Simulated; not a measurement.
# Phonons of V2Mo in the C11b ordering

Question: is the lattice of V2Mo in the C11b ordering stable, and if so, what are its coupling constant and resistivity?

Main program and level: unnamed code; DFT PBE, scalar-relativistic, plane waves, PAW.

The structure was built from a prototype and need not be the compound's stable phase.

## 1. Set-up

The structure is tetragonal, space group I4/mmm (No. 139). Conventional cell: a = 3.065 Å, b = 3.065 Å, c = 9.194 Å, α = 90.00°, β = 90.00°, γ = 90.00°. Mo has 8 V at 2.65 Å nearest. Nearest to V lie 4 Mo at 2.65 Å and 4 V at 2.65 Å. Farther neighbours are not listed.

## 2. Relaxation

The structure is brought to rest under this functional.

input.yaml reads:

```yaml
crystal:
  lattice:
    - [3.06456, 0.0, 0.0]
    - [0.0, 3.06456, 0.0]
    - [1.53228, 1.53228, 4.59685]
  atoms:
    - { symbol: Mo, position: [0.0, 0.0, 0.0] }
    - { symbol: V, position: [0.66666667, 0.66666667, 0.66666667] }
    - { symbol: V, position: [0.33333333, 0.33333333, 0.33333333] }
kpoints:
  mp_grid: { grid: [10, 10, 10] }
hamiltonian:
  xc: pbe
scf:
  occupations: { method: gaussian, width: 0.1 }
output:
  forces: true
  stress: true
  eigenvalues: true
relax:
  adjacent_minimum: "off"
  f_tol: 0.005
  max_steps: 80
  cell: { stress_tol: 0.05 }
```

Run with:

```console
$ dft run input.yaml --threads 4 --pin off --max-ram 8192MiB --backend cpu --events-out ev --progress --plain --runs-dir out
```

Numbers of over 12 decimals in the logs are rounded to 6 here.

What it wrote:

```text
Engine: dft, aarch64-unknown-linux-gnu
Pseudopotentials: kind: paw
Pseudopotential: Mo, paw, valence charge 14, recommended cutoff 420 eV (normal), Mo.paw
Pseudopotential: V, paw, valence charge 13, recommended cutoff 420 eV (normal), V.paw
Functional definition: PBE
  parameter kappa = 0.804
  parameter beta = 0.066725
  exchange = pbe_x(kappa = kappa, mu = beta*pi^2/3)
  correlation = pbe_c(beta = beta)
Crystal: 3 atoms, lattice volume = 43.171 Å³
Basis set: ecut = 420 eV, 859 PW (Γ), exchange–correlation on 48×48×72 points (8 copies of the dense FFT grid, shifted against one another)
Bands: 24, of which v1, the nominal top of the filled ones, is band 20 counted from 1 (19 counted from 0)
Symmetry: 16 space group operations
Space group: I4/mmm (ITA 139), of the structure as read, at distance tolerance 3.5e-5 Å
k-points: 102 of 1000
Non-local potential: Mo, projectors of the file, l = 0: 3, l = 1: 2, l = 2: 2, l = 3: 1
Non-local potential: V, projectors of the file, l = 0: 3, l = 1: 2, l = 2: 3, l = 3: 1
PAW form: soft (Blöchl's): semilocal exchange-correlation on the pseudo side does not see the compensation charge
PAW one-centre angular grid: Mo, 590 points (default); XC on 64 Gauss nodes
PAW one-centre angular grid: V, 590 points (default); XC on 64 Gauss nodes
Initial density: superposition of atomic densities (neutral atoms: chi_scale 0, normalization atom), corrected by the library's trained network
Initial wavefunctions: pseudopotential atomic-orbital guess
Functional: x = pbe(κ = 0.804, μ = 0.219515), c = pbe(β = 0.066725)
SCF iter   1: F=—  HF=-10781.099609 eV  |F-HF|=—  |Δ(HF+E_count)|=         —  Δρ=4.42e-3  dr2=4.36e-3  ethr=1.77e-3  ⟨swp⟩=3.2  Hψ=8265  notcnv=0
preconditioner: auto → Kerker (q_TF=auto, 2.694 Å⁻¹)  [metal: Δε(μ)=0.002 eV  Ē_g=3.371 eV  σ=0.100 eV  W_gap=0.01  n_scr=10 (ndim 8)  ℏωp=22.6 eV  f_vac=0.000  D(μ)=4.38/eV (n_scr^D=54)]
SCF iter   2: F=—  HF=-10781.100654 eV  |F-HF|=—  |Δ(HF+E_count)|=   1.05e-3  Δρ=2.33e-3  dr2=1.20e-3  ethr=1.09e-5  ⟨swp⟩=2.0  Hψ=4028  notcnv=0
SCF iter   3: F=—  HF=-10781.100625 eV  |F-HF|=—  |Δ(HF+E_count)|=   2.94e-5  Δρ=5.63e-4  dr2=1.05e-4  ethr=3.00e-6  ⟨swp⟩=2.4  Hψ=3182  notcnv=0
SCF iter   4: F=—  HF=-10781.100617 eV  |F-HF|=—  |Δ(HF+E_count)|=   7.23e-6  Δρ=1.26e-4  dr2=5.41e-6  ethr=2.62e-7  ⟨swp⟩=2.1  Hψ=3145  notcnv=0
SCF iter   5: F=—  HF=-10781.100613 eV  |F-HF|=—  |Δ(HF+E_count)|=   4.27e-6  Δρ=3.22e-5  dr2=3.60e-7  ethr=1.35e-8  ⟨swp⟩=2.1  Hψ=3264  notcnv=0
SCF iter   6: F=-10781.100613 eV  HF=-10781.100613 eV  |F-HF|=2.26e-10  |Δ(HF+E_count)|=   3.64e-8  Δρ=4.50e-6  dr2=4.95e-9  ethr=2.50e-10  ⟨swp⟩=4.3  Hψ=7915  notcnv=0
SCF 1 converged in 6 iterations: F = -10781.100613 eV  dr2 = 4.95e-9
  greatest PAW one-centre occupation: 1.000 electrons in one spin orbital (limit 2), on the V atom at site 2 (counted from 0), in its partial waves of l = 0
relax step   1: F+E_penalty+E_count = -10781.10061298 eV  Δ(F+E_penalty+E_count) = +0.000e0 eV  max|allowed force component| = 6.841e-2 eV/Å  Δτ_max = 0.0000 Å  P = -3.586 GPa  Ω = 43.171 Å³  (6 SCF iters, dr2 threshold 1.00e-7 eV, accepted)
Crystal: 3 atoms, lattice volume = 41.905 Å³
Basis set: ecut = 420 eV, 779 PW (Γ), exchange–correlation on 48×48×72 points (8 copies of the dense FFT grid, shifted against one another)
Initial density: handed on by an earlier stage of this run
Initial wavefunctions: those handed on with the density
iter 1 solved again at ethr=5.12e-5 eV; its pass at ethr=3.10e-3 eV (dr2=2.05e-2 eV) is discarded
SCF iter   1: F=—  HF=-10781.107264 eV  |F-HF|=—  |Δ(HF+E_count)|=         —  Δρ=4.49e-3  dr2=2.05e-2  ethr=5.12e-5  ⟨swp⟩=1.0  Hψ=13593  notcnv=0
preconditioner: auto → Kerker (q_TF=auto, 2.707 Å⁻¹)  [metal: Δε(μ)=0.008 eV  Ē_g=3.478 eV  σ=0.100 eV  W_gap=0.05  n_scr=10 (ndim 8)  ℏωp=22.9 eV  f_vac=0.000  D(μ)=4.14/eV (n_scr^D=54)]
SCF iter   2: F=—  HF=-10781.105906 eV  |F-HF|=—  |Δ(HF+E_count)|=   1.36e-3  Δρ=1.64e-3  dr2=2.68e-3  ethr=5.12e-5  ⟨swp⟩=1.4  Hψ=2505  notcnv=0
SCF iter   3: F=—  HF=-10781.105720 eV  |F-HF|=—  |Δ(HF+E_count)|=   1.86e-4  Δρ=4.08e-4  dr2=7.09e-5  ethr=6.70e-6  ⟨swp⟩=2.0  Hψ=2891  notcnv=0
SCF iter   4: F=—  HF=-10781.105718 eV  |F-HF|=—  |Δ(HF+E_count)|=   2.06e-6  Δρ=7.20e-5  dr2=1.61e-6  ethr=1.77e-7  ⟨swp⟩=2.4  Hψ=3363  notcnv=0
iter 5 did not close the SCF: its close was put off for the readings that it lacked (scf_convergence_deferred on its scf_iter line)
SCF iter   5: F=-10781.105718 eV  HF=-10781.105718 eV  |F-HF|=4.27e-8  |Δ(HF+E_count)|=   1.22e-7  Δρ=2.11e-5  dr2=1.59e-7  ethr=4.03e-9  ⟨swp⟩=2.4  Hψ=3887  notcnv=0
SCF iter   6: F=-10781.105718 eV  HF=-10781.105718 eV  |F-HF|=7.43e-9  |Δ(HF+E_count)|=   6.03e-9  Δρ=4.16e-6  dr2=9.74e-9  ethr=3.98e-10  ⟨swp⟩=2.2  Hψ=8237  notcnv=0
SCF 2 converged in 6 iterations: F = -10781.105718 eV  dr2 = 9.74e-9
relax step   2: F+E_penalty+E_count = -10781.10571807 eV  Δ(F+E_penalty+E_count) = -5.105e-3 eV  max|allowed force component| = 7.071e-2 eV/Å  Δτ_max = 0.0048 Å  P = +2.594 GPa  Ω = 41.905 Å³  energy of the carried Pulay correction = +5.825e-4 eV  (6 SCF iters, dr2 threshold 3.00e-7 eV, accepted)
Crystal: 3 atoms, lattice volume = 42.427 Å³
Basis set: ecut = 420 eV, 787 PW (Γ), exchange–correlation on 48×48×72 points (8 copies of the dense FFT grid, shifted against one another)
iter 1 solved again at ethr=7.49e-6 eV; its pass at ethr=3.10e-3 eV (dr2=3.00e-3 eV) is discarded
SCF iter   1: F=—  HF=-10781.109930 eV  |F-HF|=—  |Δ(HF+E_count)|=         —  Δρ=1.71e-3  dr2=2.88e-3  ethr=7.49e-6  ⟨swp⟩=2.2  Hψ=12280  notcnv=0
preconditioner: auto → Kerker (q_TF=auto, 2.702 Å⁻¹)  [metal: Δε(μ)=0.007 eV  Ē_g=3.441 eV  σ=0.100 eV  W_gap=0.04  n_scr=10 (ndim 8)  ℏωp=22.8 eV  f_vac=0.000  D(μ)=4.27/eV (n_scr^D=54)]
SCF iter   2: F=—  HF=-10781.109753 eV  |F-HF|=—  |Δ(HF+E_count)|=   1.77e-4  Δρ=6.50e-4  dr2=3.80e-4  ethr=7.21e-6  ⟨swp⟩=1.4  Hψ=2499  notcnv=0
SCF iter   3: F=—  HF=-10781.109727 eV  |F-HF|=—  |Δ(HF+E_count)|=   2.54e-5  Δρ=1.66e-4  dr2=1.09e-5  ethr=9.51e-7  ⟨swp⟩=2.0  Hψ=2896  notcnv=0
SCF iter   4: F=—  HF=-10781.109731 eV  |F-HF|=—  |Δ(HF+E_count)|=   3.60e-6  Δρ=3.08e-5  dr2=2.91e-7  ethr=2.73e-8  ⟨swp⟩=2.2  Hψ=3214  notcnv=0
iter 5 did not close the SCF: its close was put off for the readings that it lacked (scf_convergence_deferred on its scf_iter line)
SCF iter   5: F=-10781.109731 eV  HF=-10781.109731 eV  |F-HF|=3.31e-9  |Δ(HF+E_count)|=   2.27e-8  Δρ=8.72e-6  dr2=2.44e-8  ethr=7.27e-10  ⟨swp⟩=2.6  Hψ=4057  notcnv=0
SCF iter   6: F=-10781.109731 eV  HF=-10781.109731 eV  |F-HF|=6.38e-10  |Δ(HF+E_count)|=  9.88e-10  Δρ=1.42e-6  dr2=1.00e-9  ethr=6.09e-11  ⟨swp⟩=1.8  Hψ=7495  notcnv=0
SCF 3 converged in 6 iterations: F = -10781.109731 eV  dr2 = 1.00e-9
relax step   3: F+E_penalty+E_count = -10781.10973087 eV  Δ(F+E_penalty+E_count) = -4.013e-3 eV  max|allowed force component| = 4.309e-3 eV/Å  Δτ_max = 0.0026 Å  P = -0.074 GPa  Ω = 42.427 Å³  energy of the carried Pulay correction = +3.406e-4 eV  (6 SCF iters, dr2 threshold 3.00e-7 eV, accepted)
[...]
relax step   4: F+E_penalty+E_count = -10781.10974273 eV  Δ(F+E_penalty+E_count) = -1.187e-5 eV  max|allowed force component| = 2.783e-3 eV/Å  Δτ_max = 0.0002 Å  P = -0.006 GPa  Ω = 42.412 Å³  energy of the carried Pulay correction = +3.474e-4 eV  (6 SCF iters, dr2 threshold 1.36e-8 eV, accepted)
Initial wavefunctions: pseudopotential atomic-orbital guess (no wavefunctions were taken with the density)
iter 1 solved again at ethr=2.69e-8 eV; its pass at ethr=3.10e-3 eV (dr2=1.08e-5 eV) is discarded
SCF iter   1: F=—  HF=-10781.109386 eV  |F-HF|=—  |Δ(HF+E_count)|=         —  Δρ=3.96e-5  dr2=8.49e-8  ethr=2.69e-8  ⟨swp⟩=3.0  Hψ=14876  notcnv=0
preconditioner: auto → Kerker (q_TF=auto, 2.702 Å⁻¹)  [metal: Δε(μ)=0.005 eV  Ē_g=3.440 eV  σ=0.100 eV  W_gap=0.03  n_scr=10 (ndim 8)  ℏωp=22.8 eV  f_vac=0.000  D(μ)=4.26/eV (n_scr^D=54)]
SCF iter   2: F=—  HF=-10781.109385 eV  |F-HF|=—  |Δ(HF+E_count)|=   4.22e-7  Δρ=2.18e-5  dr2=4.25e-8  ethr=2.12e-10  ⟨swp⟩=2.0  Hψ=4482  notcnv=0
SCF iter   3: F=—  HF=-10781.109385 eV  |F-HF|=—  |Δ(HF+E_count)|=   3.03e-8  Δρ=3.44e-6  dr2=3.28e-9  ethr=1.06e-10  ⟨swp⟩=2.0  Hψ=4230  notcnv=0
SCF iter   4: F=—  HF=-10781.109385 eV  |F-HF|=—  |Δ(HF+E_count)|=  3.75e-10  Δρ=9.46e-7  dr2=2.82e-10  ethr=8.19e-12  ⟨swp⟩=2.2  Hψ=3224  notcnv=0
iter 5 did not close the SCF: its close was put off for the readings that it lacked (scf_convergence_deferred on its scf_iter line)
SCF iter   5: F=-10781.109385 eV  HF=-10781.109385 eV  |F-HF|=1.27e-11  |Δ(HF+E_count)|=  1.29e-10  Δρ=2.50e-7  dr2=2.40e-11  ethr=1.00e-12  ⟨swp⟩=2.4  Hψ=3752  notcnv=0
SCF iter   6: F=-10781.109385 eV  HF=-10781.109385 eV  |F-HF|=1.82e-12  |Δ(HF+E_count)|=    0.00e0  Δρ=3.55e-8  dr2=4.94e-13  ethr=1.00e-12  ⟨swp⟩=3.2  Hψ=9228  notcnv=0
SCF 5 converged in 6 iterations: F = -10781.109385 eV  dr2 = 4.94e-13
relax step   5: F+E_penalty+E_count = -10781.10938515 eV  Δ(F+E_penalty+E_count) = +3.576e-4 eV  max|allowed force component| = 2.835e-3 eV/Å  Δτ_max = 0.0000 Å  P = -0.003 GPa  Ω = 42.412 Å³  stress off target by 3.75e-3 GPa  SCF on the basis re-selected at this cell (its energy is not comparable with the rows above)  (6 SCF iters)
basis re-selected at this cell: Δ(F+E_penalty+E_count) = +3.576e-4 eV, ΔP = +0.003 GPa vs the last step (what re-selecting the basis moved, of the pressure what is left beyond the Pulay correction that the steps carried, after the strain that the cell walked since its last selection, with what the two solves' SCF thresholds leave and, on support functions, any second-order correction that the steps lacked; it is no m [...]
SCF converged after 6 iterations
Free energy (F): -10781.109385 eV
Harris-Foulkes:  -10781.109385 eV  (|F-HF|=1.82e-12)
Internal energy: -10781.088109 eV  (E = F + TS)
E sigma→0 (E₀):  -10781.098747 eV
Entropy (-TS):   -0.021276 eV (-7.092 meV/atom)
Fermi energy:    18.060319 eV
--- Per-component energies (eV) ---
  E_band       = -337.720111
  E_kinetic    = 1114.996679
  E_local      = -2568.643199  (includes V_loc(G=0)·N_el)
  E_nonlocal   = 51.685144
  E_hartree    = 1082.044857
  E_xc         = -444.984473
  E_vxc        = -560.576991  (∫ρ·V_xc dr)
  E_paw        = -5426.618868  (= ΣΔE_a)
  E_vpaw       = -539.272061  (= ΣTr[D̂ρ^β])
  E_aug_tail   = 0.000596  (compensation charges beyond the density's cutoff)
  E_ewald      = -4589.568845
  E_smearing   = -0.021276  (= −TS)
  E_closure    = -0.000000  (closes the sum)
  Σ components = -10781.109385   (vs F -10781.109385, Δ=0.00e0)
--- Forces (eV/Å), atoms counted from 1 ---
  atom   1  Mo    -0.00000000     0.00000000     0.00000000
  atom   2  V     -0.00000000     0.00000000    -0.00283481
  atom   3  V      0.00000000     0.00000000     0.00283481
  max |Σ_I F_I| component: 9.47e-30 eV/Å
--- Stress (GPa, compression-positive) ---
       -0.003749      -0.000000      -0.000000
       -0.000000      -0.003749       0.000000
       -0.000000       0.000000      -0.000569
  P = ⅓ Tr σ = -0.0027 GPa (-0.027 kbar)
--- Band table (eV; the first three rows and the last of 102) ---
  k-point 0: bands = [... 16 lower, 16.2071, 18.1003, 18.1003, 18.1258, 19.6514, 19.6514, 19.7114, 19.7114]
  k-point 1: bands = [... 16 lower, 16.3999, 18.0859, 18.0859, 18.1615, 19.2149, 19.2149, 20.2302, 20.2302]
  k-point 2: bands = [... 16 lower, 16.8445, 18.0466, 18.0466, 18.2675, 18.8513, 18.8513, 20.0579, 20.0845]
  k-point 101: bands = [... 16 lower, 16.8172, 16.9440, 17.0591, 18.6430, 19.1894, 20.4428, 20.5205, 20.6411]
--- Relaxed structure (4 steps of the walk, 4 accepted, 1 SCFs on fresh bases) ---
  F+E_penalty+E_count = -10781.10938515 eV   max|allowed force component| = 2.835e-3 eV/Å   (the final SCF, on the basis selected at the relaxed cell)
  cell:  # Å, volume = 42.4117 Å³
    - [3.046949, 0.0, 0.0]
    - [0.0, 3.046949, 0.0]
    - [1.523475, 1.523475, 4.568308]
  atoms:
    - { symbol: Mo, position: [0, 0, 0] }
    - { symbol: V, position: [0.666442, 0.666442, 0.667116] }
    - { symbol: V, position: [0.333558, 0.333558, 0.332884] }
```

Wall time 7 s (4 threads of Arm Neoverse V2, shared host); peak memory 0.42 GiB; 26 s of CPU time.

This run has no spin polarisation, although V can carry a moment.

Step by step:

| step | energy less that of the first step (eV) | largest force component (eV/Å) | pressure (GPa) | volume (Å³) |
| --- | --- | --- | --- | --- |
| 1 | 0.0000 | 0.0684 | -3.59 | 43.17 |
| 2 | -0.0051 | 0.0707 | 2.59 | 41.91 |
| 3 | -0.0091 | 0.0043 | -0.07 | 42.43 |
| 4 | -0.0091 | 0.0028 | -0.01 | 42.41 |
| 5* | -0.0088 | 0.0028 | 0.00 | 42.41 |

Relaxation steps marked * repeat the geometry before them on a plane-wave basis chosen anew for their cell, so energy and pressure can jump there.

The run keeps the 16 symmetry operations that it works with, so distortions that break them were not tested.

| conventional cell, symmetrised | before | after | change |
| --- | --- | --- | --- |
| a (Å) | 3.065 | 3.047 | -0.6 % |
| b (Å) | 3.065 | 3.047 | -0.6 % |
| c (Å) | 9.194 | 9.137 | -0.6 % |
| volume (Å³/atom) | 14.39 | 14.14 | -1.8 % |

The relaxed structure:

```cif
data_structure
_symmetry_space_group_name_H-M 'P 1'
_symmetry_Int_Tables_number 1
_cell_length_a 3.0469
_cell_length_b 3.0469
_cell_length_c 5.0509
_cell_angle_alpha 72.445
_cell_angle_beta 72.445
_cell_angle_gamma 90.000
_cell_volume 42.41
loop_
_atom_site_label
_atom_site_type_symbol
_atom_site_fract_x
_atom_site_fract_y
_atom_site_fract_z
_atom_site_occupancy
Mo1 Mo 0.00000 0.00000 0.00000 1
V2 V 0.66644 0.66644 0.66712 1
V3 V 0.33356 0.33356 0.33288 1
```

Numbers from this step:

```
pressure          : -0.002689 GPa
volume per atom   : 14.14 Å³
metallic on mesh  : yes
gap on the k-mesh : 0 eV
```

The largest force is now 0.0028 eV/Å and the largest stress component 0.0037 GPa.

## 3. Relaxing tightly for phonons

Residual forces and stress shift phonon frequencies, so the cell is relaxed again, with tight thresholds and the mesh and smearing of this input.

input.yaml reads:

```yaml
crystal:
  lattice:
    - [3.0469492265, 0.0, 0.0]
    - [0.0, 3.0469492265, 0.0]
    - [1.5234746133, 1.5234746133, 4.5683076304]
  atoms:
    - { symbol: Mo, position: [0.0, 0.0, 0.0] }
    - { symbol: V, position: [0.6664418713, 0.6664418713, 0.6671162573] }
    - { symbol: V, position: [0.3335581287, 0.3335581287, 0.3328837427] }
kpoints:
  mp_grid: { grid: [10, 10, 10] }
hamiltonian:
  xc: pbe
scf:
  occupations: { method: methfessel_paxton, width: 0.2 }
output:
  forces: true
  stress: true
  eigenvalues: true
relax:
  adjacent_minimum: "off"
  f_tol: 0.001
  max_steps: 60
  cell: { stress_tol: 0.01 }
```

What it wrote:

```text
[the first part of the log is left out]
  E_vxc        = -560.587279  (∫ρ·V_xc dr)
  E_paw        = -5426.620154  (= ΣΔE_a)
  E_vpaw       = -539.274944  (= ΣTr[D̂ρ^β])
  E_aug_tail   = 0.000596  (compensation charges beyond the density's cutoff)
  E_ewald      = -4589.857888
  E_smearing   = -0.005319  (= −TS)
  E_closure    = 0.000000  (closes the sum)
  Σ components = -10781.101027   (vs F -10781.101027, Δ=0.00e0)
--- Forces (eV/Å), atoms counted from 1 ---
  atom   1  Mo     0.00000000    -0.00000000     0.00000000
[...]
-0.000000      -0.000000      -0.000149
  P = ⅓ Tr σ = 0.0006 GPa (0.006 kbar)
--- Band table (eV; the first three rows and the last of 102) ---
[...]
--- Relaxed structure (3 steps of the walk, 3 accepted, 1 SCFs on fresh bases) ---
[...]
cell:  # Å, volume = 42.4035 Å³
    - [3.046632, 0, -1.667255611681358e-11]
    - [0, 3.046632, -1.6672556123116885e-11]
    - [1.523316, 1.523316, 4.568376]
  atoms:
    - { symbol: Mo, position: [0, 0, 0] }
    - { symbol: V, position: [0.666430, 0.666430, 0.667140] }
    - { symbol: V, position: [0.333570, 0.333570, 0.332860] }
```

Wall time 4.9 s (4 threads); peak memory 0.42 GiB; 18 s of CPU time.

Little changed from the start: no atom moved by 0.005 Å and no cell edge by 0.1 %.

This step gave:

- pressure: 5.89e-4 GPa
- volume per atom: 14.13 Å³

The largest force is now 2.1e-4 eV/Å and the largest stress component 9.6e-4 GPa, small enough for phonons.

(Continued in part 2 of 3.)

[Logs are printed without paths, hosts, clocks, repeated set-up lines and the standing remarks that a program may print on its own settings, such as how far it seeks lower states.]

[Hosts, paths, dates, database ids (printed as entryN), source tags and the programs' standing remarks are cut or masked in the printed files.]
